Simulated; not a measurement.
# Scatterers in a linear K-P chain, part 2 of 3

Which defect blocks the current most, and in which spin?

DFT PBE, plane waves, PAW; relaxation of a chain's period (the session's first sound run).

So far, absolute moment (μB): step 2 (the relaxed wire) 2.03.

**3. The wire at its relaxed period**

This step: DFT PBE, plane waves, PAW; channels and complex bands of a perfect chain.

At the relaxed period the Bloch states of the perfect chain are found at each energy: those that move forward count the open channels, and those that decay describe how a disturbance dies away inside the wire itself. An energy step of 0.035 eV is under the 0.039 eV that the program asks for its thermal average at 300 K.

Contents of input.yaml:

```yaml
crystal:
  lattice:
    - [7.5, 0.0, 0.0]
    - [0.0, 7.5, 0.0]
    - [0.0, 0.0, 6.3896280899]
  atoms:
    - { symbol: K, position: [0.5, 0.5, 0.0] }
    - { symbol: P, position: [0.5, 0.5, 0.5], spin: 1.33 }
magnetization:
  spin_polarized: true
kpoints:
  mp_grid: { grid: [1, 1, 13] }
scf:
  occupations: { method: fermi_dirac, width: 0.05 }
hamiltonian:
  xc: pbe
output:
  transmission:
    e_range: [-2, 2]
    de: 0.035
    kmesh: [1, 1]
    reduced_basis: true
    leads: [[0, 0]]
```

The run is started by

```console
> dft run input.yaml --threads 4 --pin off --max-ram 8192MiB --backend cpu --events-out ev --progress --plain --runs-dir out
```

Numbers of over 12 decimals in the logs are rounded to 6 here.

The program printed:

```text
[...]
Crystal: 2 atoms, lattice volume = 359.417 Å³
Basis set: ecut = 420 eV, 7037 PW (Γ)
Bands: 12, of which v1, the nominal top of the filled ones, is band 7 counted from 1 (6 counted from 0)
Symmetry: 16 space group operations
[...]
k-points: 7 of 13
[...]
Starting moments: Σ|m| = 1.33 μB on 1 of 2 sites
[...]
SCF iter   1: F=—  HF=-2291.943091 eV  |F-HF|=—  |Δ(HF+E_count)|=         —  Δρ=9.57e-3 (↑8.33e-3 ↓9.57e-3)  dr2=2.06e0  dr2_m=1.06e-1  M=2.000 μB ∫|m|=2.004 μB  β_m=1.00  ethr=3.10e-3  ⟨swp⟩=6.6  Hψ=1190  notcnv=0
[...]
SCF iter  12: F=-2291.484512 eV  HF=-2291.484512 eV  |F-HF|=3.72e-10  |Δ(HF+E_count)|=   1.37e-8  Δρ=2.97e-7 (↑2.97e-7 ↓2.23e-7)  dr2=1.44e-10  dr2_m=1.99e-10  M=2.000 μB ∫|m|=2.027 μB  ethr=2.69e-11  ⟨swp⟩=3.9  Hψ=480  notcnv=0
SCF 1 converged in 12 iterations: F = -2291.484512 eV  dr2 = 1.44e-10
[...]
transmission: 16 of 96 steps passed
transmission: 24 of 96 steps passed
[...]
transmission: 96 of 96 steps passed
Second SCF, for the conductance: iteration 1, dr2 7.253e-7 eV
Second SCF, for the conductance: iteration 2, dr2 3.342e-7 eV
Second SCF, for the conductance: iteration 3, dr2 5.413e-9 eV
Second SCF, for the conductance: iteration 4, dr2 4.280e-10 eV
transmission: 16 of 96 steps passed
transmission: 24 of 96 steps passed
[...]
transmission: 96 of 96 steps passed
SCF converged after 12 iterations
Magnetization: 2.0000 μB (8.0000 up, 6.0000 down)
Absolute magnetization: 2.0282 μB (∫|ρ↑−ρ↓|, with the PAW one-centre terms)
[...]
Per-site moments (μB) at R_I (Å): [(0.000773815, 1.317861), (1.331919, 1.317861)]
Free energy (F): -2291.484512 eV
[...]
Internal energy: -2291.483786 eV  (E = F + TS)
E sigma→0 (E₀):  -2291.484149 eV
Entropy (-TS):   -0.000726 eV (-0.363 meV/atom)
Fermi energy:    -1.707533 eV
[...]
--- Band table (eV; the first three rows and the last of 14) ---
  k-point 0 ↑: bands = [... 3 lower, -16.3981, -11.1670, -3.2482, -3.2482, -2.5215, -0.4315, 1.6533, 2.3847, ... 1 higher]
  k-point 1 ↑: bands = [... 3 lower, -16.3990, -11.1618, -3.2498, -3.2498, -2.5621, -0.3957, 1.6736, 2.3642, ... 1 higher]
  k-point 2 ↑: bands = [... 3 lower, -16.4017, -11.1473, -3.2543, -3.2543, -2.6689, -0.2964, 1.7343, 2.2303, ... 1 higher]
  k-point 6 ↓: bands = [... 3 lower, -16.4123, -9.4070, -2.6316, -1.3428, -1.3428, 0.5200, 1.5492, 2.3964, ... 1 higher]
--- Transmission ---
  basis      : 497 plane waves across, 8 finite elements along
  points     : 1, standing for a mesh of 1 x 1
  filling    : by a second SCF (4 iterations) under fermi_dirac of width 0.025852 eV on a mesh of 1 x 1 x 15, whose Fermi level is -1.680210 eV
  energies   : 115 from -2.000000 to 1.990000 eV about the Fermi level, 0.035000 eV apart; the leads are filled to 0.000000 eV, and channels, transmission and decay are at -0.005000 eV
  crystal 0  : K1P1, at the sites [0, 0], period 6.3896 Å: whole cells are its period
    offset         : up to 0.0000 Å between an atom of the period and one for which it stands
    filled         : 0.1 meV under the level at which it is neutral
    channels       : 0.000000e0 up, 0.000000e0 down
    conductance    : 1.8243e9 S/m² at 300 K; may be off by some 0.4 % by where its bands' edges are placed, 0.3 % from the distance to neutral
    slowest decay  : 0.1575 /Å at (0.0000, 0.0000)
```

Run time: 50 s. Hardware: 4 threads of Arm Neoverse V1, shared host; peak memory 0.56 GiB.

The column dr2 measures how far the density is from self-consistency, as an energy; F and HF (Harris–Foulkes) agree once it is small.

Numbers from this step:

| Quantity | Value |
| --- | --- |
| channels at the energy nearest the Fermi level, spin up | 0 |
| channels at the energy nearest the Fermi level, spin down | 0 |
| conductance of the lead as this run defines it | 1.32e-5 G₀ |
| slowest decay in the lead at the energy nearest the Fermi level | 0.1575 Å⁻¹ |

Open channels of the lead against energy, zero at the Fermi level:

```csv
energy (eV),spin up,spin down
-1.615,0,0
-1.405,1,0
-1.195,1,0
-0.985,1,0
-0.810,0,1
-0.600,0,1
-0.390,0,1
-0.215,0,0
-0.005,0,0
0.205,0,0
0.415,0,0
0.590,0,0
0.800,0,0
1.010,0,0
1.185,0,0
1.395,1,0
1.605,1,1
1.815,1,1
```

Spin up; the slowest values at each energy, most degenerate partners merged, listed up to 1.5 1/Å. Im kz of the slowest decaying states against energy, zero at the Fermi level:

```csv
energy (eV),decay 1 (Å⁻¹),decay 2 (Å⁻¹),decay 3 (Å⁻¹),decay 4 (Å⁻¹)
-2.0000,0.303,0.663,0.979,1.20
-1.7550,0.236,0.511,0.946,1.17
-1.5100,0.121,0.359,0.912,1.14
-1.2650,0.578,0.877,1.11,1.21
-0.9850,0.661,0.835,1.08,1.18
-0.7400,0.112,0.701,0.797,1.05
-0.4950,0.190,0.727,0.758,1.02
-0.2500,0.228,0.716,0.746,0.983
-0.0050,0.248,0.674,0.761,0.949
0.2400,0.257,0.629,0.774,0.914
0.4850,0.253,0.584,0.788,0.878
0.7650,0.229,0.533,0.826,0.834
1.0100,0.178,0.492,0.794,0.826
1.2550,0.458,0.752,0.803,0.978
1.5000,0.431,0.707,0.779,0.943
1.7450,0.410,0.659,0.752,0.907
```

Spin down; the slowest values at each energy, most degenerate partners merged, listed up to 1.5 1/Å. Table of Im kz of the slowest decaying states by energy, zero at the Fermi level:

```csv
energy (eV),decay 1 (Å⁻¹),decay 2 (Å⁻¹),decay 3 (Å⁻¹),decay 4 (Å⁻¹)
-2.000,0.372,0.982,1.02,1.24
-1.790,0.339,0.956,0.992,1.21
-1.615,0.307,0.933,0.969,1.20
-1.405,0.259,0.904,0.941,1.17
-1.195,0.194,0.872,0.911,1.15
-0.985,0.0658,0.838,0.881,1.12
-0.810,0.806,0.855,1.10,1.19
-0.600,0.763,0.823,1.08,1.16
-0.390,0.713,0.790,1.05,1.14
-0.215,0.0809,0.662,0.761,1.03
-0.005,0.158,0.580,0.726,1.00
0.205,0.194,0.433,0.689,0.972
0.415,0.214,0.268,0.651,0.943
0.590,0.221,0.485,0.618,0.918
0.800,0.220,0.578,0.580,0.886
1.010,0.205,0.538,0.640,0.854
1.185,0.176,0.506,0.684,0.826
1.395,0.0960,0.472,0.762,0.791
1.605,0.443,0.751,0.754,0.994
1.815,0.420,0.716,0.737,0.964
```

At the computed energy nearest the Fermi level there are 0 spin-up and 0 spin-down channels, and the thermal average gives 1.3e-5 G₀.

**4. Transmission between the leads**

This step: DFT PBE, plane waves, PAW; transmission of a junction in a chain.

System of this step: linear K-P chain, one atom moved sideways, not relaxed. The cell holds 12 atoms: 6 K and 6 P. Its edges and angles: a = 7.500 Å, b = 7.500 Å, c = 38.338 Å, α = 90.0°, β = 90.0°, γ = 90.0°. Vacuum lies along a and b. The structure's axis is c.

The cell is now read as a scatterer between two semi-infinite leads, named by two sites one period apart. The scattering states in its self-consistent potential are matched to the leads' states at each energy. One point across is taken, as for a wire in vacuum.

Contents of input.yaml:

```yaml
crystal:
  lattice:
    - [7.5, 0.0, 0.0]
    - [0.0, 7.5, 0.0]
    - [0.0, 0.0, 38.3377685391]
  atoms:
    - { symbol: K, position: [0.5, 0.5, 0.0] }
    - { symbol: P, position: [0.5, 0.5, 0.083333333], spin: 1.33 }
    - { symbol: K, position: [0.5, 0.5, 0.166666667] }
    - { symbol: P, position: [0.5, 0.5, 0.25], spin: 1.33 }
    - { symbol: K, position: [0.5, 0.5, 0.333333333] }
    - { symbol: P, position: [0.5, 0.5, 0.416666667], spin: 1.33 }
    - { symbol: K, position: [0.606666667, 0.5, 0.5] }
    - { symbol: P, position: [0.5, 0.5, 0.583333333], spin: 1.33 }
    - { symbol: K, position: [0.5, 0.5, 0.666666667] }
    - { symbol: P, position: [0.5, 0.5, 0.75], spin: 1.33 }
    - { symbol: K, position: [0.5, 0.5, 0.833333333] }
    - { symbol: P, position: [0.5, 0.5, 0.916666667], spin: 1.33 }
magnetization:
  spin_polarized: true
kpoints:
  mp_grid: { grid: [1, 1, 4] }
scf:
  occupations: { method: fermi_dirac, width: 0.05 }
hamiltonian:
  xc: pbe
output:
  transmission:
    e_range: [-2, 2]
    de: 0.035
    kmesh: [1, 1]
    reduced_basis: true
    leads: [[10, 0]]
  dos: { projected: true, e_range: [-4, 3] }
  write_potential: true
  write_density: true
  volumetric_format: npy
  elf: true
```

The program printed:

```text
[...]
Crystal: 12 atoms, lattice volume = 2156.499 Å³
Basis set: ecut = 420 eV, 42201 PW (Γ)
Bands: 58, of which v1, the nominal top of the filled ones, is band 42 counted from 1 (41 counted from 0)
Symmetry: 4 space group operations
[...]
k-points: 3 of 4
[...]
Starting moments: Σ|m| = 7.98 μB on 6 of 12 sites
[...]
SCF iter   1: F=—  HF=-13751.627804 eV  |F-HF|=—  |Δ(HF+E_count)|=         —  Δρ=9.57e-3 (↑8.36e-3 ↓9.57e-3)  dr2=1.25e1  dr2_m=6.41e-1  M=12.000 μB ∫|m|=12.026 μB  β_m=1.00  ethr=3.10e-3  ⟨swp⟩=6.0  Hψ=1230  notcnv=0  defer=10
[...]
SCF iter  12: F=-13748.881545 eV  HF=-13748.881545 eV  |F-HF|=7.99e-10  |Δ(HF+E_count)|=   1.94e-7  Δρ=1.74e-7 (↑1.68e-7 ↓1.74e-7)  dr2=3.88e-9  dr2_m=1.18e-10  M=12.000 μB ∫|m|=12.170 μB  ethr=1.19e-10  ⟨swp⟩=27.3  Hψ=1531  notcnv=0
SCF 1 converged in 12 iterations: F = -13748.881545 eV  dr2 = 3.88e-9
[...]
transmission: 96 of 576 steps passed
transmission: 144 of 576 steps passed
[...]
transmission: 576 of 576 steps passed
WARN: The output density's exchange-correlation potential varies sharply where the density is thin. Do not read a vacuum level from v_tot or v_xc, or from such a field of the output density. On a cell that repeats whose density bears no net charge and no dipole along the vacuum's axis use v_es (v_loc + v_h of the components); under efield.dipole_correction with no amplitude use v_es + v_field, which holds any externa [...]
Second SCF, for the conductance: iteration 1, dr2 6.736e-6 eV
Second SCF, for the conductance: iteration 2, dr2 3.198e-6 eV
Second SCF, for the conductance: iteration 3, dr2 1.068e-7 eV
Second SCF, for the conductance: iteration 4, dr2 1.394e-8 eV
transmission: 96 of 576 steps passed
transmission: 144 of 576 steps passed
[...]
transmission: 576 of 576 steps passed
SCF converged after 12 iterations
Magnetization: 12.0000 μB (48.0000 up, 36.0000 down)
Absolute magnetization: 12.1750 μB (∫|ρ↑−ρ↓|, with the PAW one-centre terms)
[...]
Per-site moments (μB) at R_I (Å): [(0.000774328, 1.317861), (1.331849, 1.317861), (0.00079797, 1.317861), (1.332440, 1.317861), (0.00136555, 1.317861), (1.334918, 1.317861), (-0.00129768, 1.358550), (1.334918, 1.317861), (0.00136555, 1.317861), (1.332440, 1.317861), (0.00079797, 1.317861), (1.331849, 1.317861)]
Free energy (F): -13748.881545 eV
[...]
Internal energy: -13748.877616 eV  (E = F + TS)
E sigma→0 (E₀):  -13748.879580 eV
Entropy (-TS):   -0.003929 eV (-0.327 meV/atom)
Fermi energy:    -1.706505 eV
[...]
--- Band table (eV; the first three rows and the last of 6) ---
  k-point 0 ↑: bands = [... 38 lower, -3.2400, -3.2320, -3.2285, -3.2220, -3.0999, -2.9837, -2.9487, -2.6922, ... 12 higher]
  k-point 1 ↑: bands = [... 38 lower, -3.2400, -3.2321, -3.2285, -3.2220, -3.0929, -3.0199, -2.9012, -2.7572, ... 12 higher]
  k-point 2 ↑: bands = [... 38 lower, -3.2401, -3.2321, -3.2284, -3.2220, -3.0810, -3.0458, -2.8435, -2.8187, ... 12 higher]
  k-point 2 ↓: bands = [... 38 lower, -1.3345, -1.3344, -1.3239, -1.3223, -1.3113, -1.3111, -1.3001, -1.2838, ... 12 higher]
--- Transmission ---
  basis      : 497 plane waves across, 48 finite elements along
  points     : 1, standing for a mesh of 1 x 1
[...]
crystal 0  : P1K1, at the sites [10, 0], period 6.3896 Å, over 35.14 Å; its Hamiltonian steps by up to 1.0 meV
[...]
filled         : 4.2 meV over the level at which it is neutral
    channels       : 0.000000e0 up, 0.000000e0 down
[...]
slowest decay  : 0.1584 /Å at (0.0000, 0.0000)
  junction   : crystal 0 to crystal 0, 1.60 to 33.55 Å
    transmission   : 0.000000e0 up, 0.000000e0 down
    error estimate : 0.000000e0 up, 0.000000e0 down from the reduction of the transverse basis, at the most 2.614736e-3 at 1.535000 eV
    conductance    : 1.3509e9 S/m² at 300 K (8.5266e8 on every other energy)
    error estimate : 36.9 % from the energy spacing and 1.2 % from band edges of the leads and from resonances (wavevectors taken as independent; lower de), 0.4 % from the reduction of the transverse basis, 12.6 % from the steps of its leads' Hamiltonians or their offsets (lay more layers), 17.6 % from the distance to neutral
    resistance     : 1.2713e2 Ω µm² beyond half of each lead's own
```

Elapsed: 3 min, on 4 threads; peak memory 2.8 GiB.

Numbers from this step:

```yaml
energy_at_zero_smearing: -13748.8796 eV
total_moment: 12.00 μB
absolute_moment: 12.17 μB
transmission_at_the_energy_nearest_the_fermi_level_spin_up: 0
transmission_at_the_energy_nearest_the_fermi_level_spin_down: 0
step_of_the_lead_s_hamiltonian: 1 meV
slowest_decay_in_the_lead_at_the_energy_nearest_the_fermi_level: 0.1584 Å⁻¹
conductance_of_the_junction: 9.81e-6 G₀
```

Table of transmission by energy, zero at the Fermi level:

```csv
energy (eV),spin up,spin down
-2.000,0,0
-1.790,0,0
-1.615,0,0
-1.405,0.332,0
-1.195,0.896,0
-0.985,0.985,0
-0.880,0.999,0.630
-0.810,0,0.806
-0.600,0,0.962
-0.390,0,0.993
-0.320,0,0.996
-0.215,0,0
-0.005,0,0
0.205,0,0
0.415,0,0
0.590,0,0
0.800,0,0
1.010,0,0
1.185,0,0
1.395,0.994,0
1.605,0.998,0.977
1.815,1.000,0.991
```

Table of open channels of the lead by energy, zero at the Fermi level:

```csv
energy (eV),spin up,spin down
-1.615,0,0
-1.405,1,0
-1.195,1,0
-0.985,1,0
-0.810,0,1
-0.600,0,1
-0.390,0,1
-0.215,0,0
-0.005,0,0
0.205,0,0
0.415,0,0
0.590,0,0
0.800,0,0
1.010,0,0
1.185,0,0
1.395,1,0
1.605,1,1
1.815,1,1
```

Projected DOS an atom over height of the atomic layer and energy from the Fermi level. Layers: K P K P K P K P K P K P (hydrogen named only where alone); broadened by a Gaussian of 0.15 eV, since few k-points sample the long cell.

Values in states/eV, 22 rows by 12 columns, each cell a mean:
```
1.34 0.13 1.34 0.13 1.32 0.14 1.50 0.14 1.32 0.13 1.34 0.13
0.38 0.03 0.38 0.03 0.40 0.04 0.46 0.04 0.40 0.03 0.38 0.03
0.02 0.06 0.02 0.06 0.02 0.11 0.03 0.11 0.02 0.06 0.02 0.06
0.00 1.69 0.00 1.61 0.00 2.20 0.00 2.20 0.00 1.61 0.00 1.69
0.00 4.56 0.00 4.58 0.00 4.42 0.00 4.42 0.00 4.58 0.00 4.56
0.00 1.39 0.00 1.45 0.00 0.98 0.00 0.98 0.00 1.45 0.00 1.39
0.01 0.45 0.01 0.46 0.01 0.42 0.02 0.42 0.01 0.46 0.01 0.45
0.06 0.97 0.06 0.98 0.05 1.07 0.08 1.07 0.05 0.98 0.06 0.97
0.13 1.27 0.12 1.23 0.14 1.42 0.17 1.42 0.14 1.23 0.12 1.27
0.19 1.88 0.20 1.93 0.20 1.88 0.20 1.88 0.20 1.93 0.20 1.88
0.16 1.60 0.15 1.51 0.16 1.71 0.16 1.71 0.16 1.51 0.15 1.60
0.13 3.62 0.13 3.45 0.13 3.94 0.11 3.94 0.13 3.45 0.13 3.62
0.03 4.53 0.03 4.67 0.03 4.11 0.02 4.11 0.03 4.67 0.03 4.53
0.00 0.78 0.00 0.89 0.00 0.53 0.00 0.53 0.00 0.89 0.00 0.78
0.00 0.01 0.00 0.02 0.00 0.01 0.00 0.01 0.00 0.02 0.00 0.01
0.00 0.00 0.00 0.00 0.00 0.00 0.00 0.00 0.00 0.00 0.00 0.00
0.00 0.00 0.00 0.00 0.00 0.00 0.00 0.00 0.00 0.00 0.00 0.00
0.00 0.00 0.00 0.00 0.00 0.00 0.00 0.00 0.00 0.00 0.00 0.00
0.00 0.00 0.00 0.00 0.00 0.00 0.00 0.00 0.00 0.00 0.00 0.00
0.00 0.00 0.00 0.00 0.00 0.00 0.00 0.00 0.00 0.00 0.00 0.00
0.00 0.00 0.00 0.00 0.00 0.00 0.00 0.00 0.00 0.00 0.00 0.00
0.00 0.00 0.00 0.00 0.00 0.00 0.00 0.00 0.00 0.00 0.00 0.00
```
Columns: height of the atomic layer (Å) from 0 to 35.1; rows upwards: energy from the Fermi level (eV) from -3.98 to 1.47.

Site moment by atom:

```csv
atom,site moment (μB)
K1,0.00
P2,1.33
K3,0.00
P4,1.33
K5,0.00
P6,1.33
K7,0.00
P8,1.33
K9,0.00
P10,1.33
K11,0.00
P12,1.33
```

Spin density in the ca plane at fractional y = 0.500, with atoms of K and P within 0.2 Å of it.

Ten even steps from '0' (-0.02 e/Å³) to '9' (0.27 e/Å³), each cell a mean:
```
00000000000000000000000000000000000000000000
00000000000000000000000000000000000000000000
00000000000000000000000000000000000000000000
00000000000000000000000000000000000000000000
00000001111000000000000011111000000000000011
00000011221110000000000112221100000000001112
00000113443210000000000123542110000000001134
00000125885210000000000136974110000000001258
00000014774100000000000025763100000000000147
00000000110000000000000000110000000000000001
00000002442000000000000012431000000000000003
00000025996210000000000136984100000000000137
00000124664210000000000125763110000000000135
00000112332110000000000112332100000000000122
00000011111100000000000011111100000000000011
00000000110000000000000000110000000000000000
00000000000000000000000000000000000000000000
00000000000000000000000000000000000000000000
00000000000000000000000000000000000000000000
00000000000000000000000000000000000000000000
```
Columns run along c (16.0 Å, from fractional 0.00 to 0.42 of the cell), rows up along a (7.5 Å). Atoms in or near the plane, at fractional coordinates: K at (0.00, 0.50), P at (0.08, 0.50), K at (0.17, 0.50), P at (0.25, 0.50), K at (0.33, 0.50), P at (0.42, 0.50).

Valence density in the ca plane at fractional y = 0.500, with atoms of K and P within 0.2 Å of it. It is the smooth field of the valence electrons, not physical close to the nuclei.

Values in e/Å³, 11 rows by 16 columns, each cell a mean:
```
0.0 0.0 0.0 0.0 0.0 0.0 0.0 0.0 0.0 0.0 0.0 0.0 0.0 0.0 0.0 0.0
0.0 0.0 0.0 0.0 0.0 0.0 0.0 0.0 0.0 0.0 0.0 0.0 0.0 0.0 0.0 0.0
0.0 0.0 0.0 0.0 0.0 0.0 0.0 0.0 0.0 0.0 0.0 0.0 0.0 0.0 0.0 0.0
0.1 0.0 0.1 0.2 0.1 0.0 0.1 0.0 0.1 0.2 0.1 0.0 0.1 0.1 0.0 0.1
1.7 0.1 0.4 0.5 0.2 0.4 2.2 0.4 0.2 0.5 0.4 0.1 1.7 1.2 0.1 0.5
3.0 0.2 0.6 0.4 0.4 0.8 3.8 0.8 0.4 0.4 0.6 0.2 3.0 2.2 0.2 0.6
1.0 0.1 0.3 0.5 0.2 0.2 1.3 0.2 0.2 0.5 0.3 0.1 1.0 0.7 0.1 0.4
0.0 0.0 0.1 0.1 0.0 0.0 0.1 0.0 0.0 0.1 0.1 0.0 0.0 0.0 0.0 0.1
0.0 0.0 0.0 0.0 0.0 0.0 0.0 0.0 0.0 0.0 0.0 0.0 0.0 0.0 0.0 0.0
0.0 0.0 0.0 0.0 0.0 0.0 0.0 0.0 0.0 0.0 0.0 0.0 0.0 0.0 0.0 0.0
0.0 0.0 0.0 0.0 0.0 0.0 0.0 0.0 0.0 0.0 0.0 0.0 0.0 0.0 0.0 0.0
```
Columns run along c (16.0 Å, from fractional 0.00 to 0.42 of the cell), rows up along a (7.5 Å). Atoms in or near the plane, at fractional coordinates: K at (0.00, 0.50), P at (0.08, 0.50), K at (0.17, 0.50), P at (0.25, 0.50), K at (0.33, 0.50), P at (0.42, 0.50).

ELF in the ca plane at fractional y = 0.500, with atoms of K and P within 0.2 Å of it. It is the smooth field of the valence electrons, not physical close to the nuclei.

Ten even steps from '0' (0.00) to '9' (0.95), each cell a mean:
```
00000000000000000000000000000000000000000000
00000000000000000000000000000000000000000000
00000000000000000000000000000000000000000000
00001222212221000000002222122221000000012221
00002444444442000000013444444431000000013444
10002666666663000110004666666652000100015666
53102788888873003542005888888861014541016888
87402899889983037886205999889971158885117998
89712899548993169888505997369971289898217995
68822997106993178679615994019971398688318981
79722998217993179789515996039971388788318993
98512899779983158998305998789971179987117998
76202789888983015774105898889861036763027999
21002677777763001221004777777751002210026787
00002555555553000000013555555542000000025565
00002333323332000000012333233331000000023333
00001111111111000000001111111111000000011111
00000000000000000000000000000000000000000000
00000000000000000000000000000000000000000000
00000000000000000000000000000000000000000000
```
Columns run along c (16.0 Å, from fractional 0.00 to 0.42 of the cell), rows up along a (7.5 Å). Atoms in or near the plane, at fractional coordinates: K at (0.00, 0.50), P at (0.08, 0.50), K at (0.17, 0.50), P at (0.25, 0.50), K at (0.33, 0.50), P at (0.42, 0.50).

The conductance is 9.8e-6 G₀, with 0 spin-up and 0 spin-down channels open in the lead. The lead's Hamiltonian steps by 1.0 meV, which the program lets pass, though it counts in the error estimate. The largest term of the program's error estimate is 37 %.

(Continued in part 3 of 3.)

[Logs are printed without paths, hosts, clocks, repeated set-up lines and the standing remarks that a program may print on its own settings, such as how far it seeks lower states.]

[Hosts, paths, dates, database ids (printed as entryN), source tags and the programs' standing remarks are cut or masked in the printed files.]
